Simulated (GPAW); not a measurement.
# Calculated records

```
! title: Screening of a field by a 2-layer slab of Ir(100)
! method: GPAW, PAW setups; slab in vacuum (and 1 further level or step)
! program: GPAW 26.7.0
! settings of one run: mode pw, cutoff 400 eV, PBE, k mesh (12, 12), fermi-dirac smearing, smearing width 0.1 eV, nbands 140, dipole on, probe 6.8 Å
! cost: 10 runs, 4.2 min in all on 1 thread of AMD EPYC 9R45, shared host (the runs of this entry)
! notes: The runs had no spin polarisation, so a magnetic state, which thin layers of d-metal atoms can have, wasn’t tested. The slab is only 1.8 Å thick between its outer nuclei, so the values belong to this film more than to the surface of the bulk metal. The in-plane lattice was kept as typed, which isn’t the functional’s own and leaves some strain; spin-orbit coupling and temperature are left out.
! work function, both faces: 5.69 eV
! dipole along the normal: 3.6e-5 e Å, near the numerical noise
! induced dipole per field: 0.210 e Å per V/Å
! out-of-plane polarisability per area, α/(ε0 A): 5.14 Å
CELL_PARAMETERS angstrom
2.71529 0.00000 0.00000
0.00000 2.71529 0.00000
0.00000 0.00000 19.92000
ATOMIC_POSITIONS crystal
Ir 0.50000 0.50000 0.45181
Ir 0.00000 0.00000 0.54033
```

[Logs are printed without paths, hosts, clocks, repeated set-up lines and the standing remarks that a program may print on its own settings, such as how far it seeks lower states.]

[Hosts, paths, dates, database ids (printed as entryN), source tags and the programs' standing remarks are cut or masked in the printed files.]
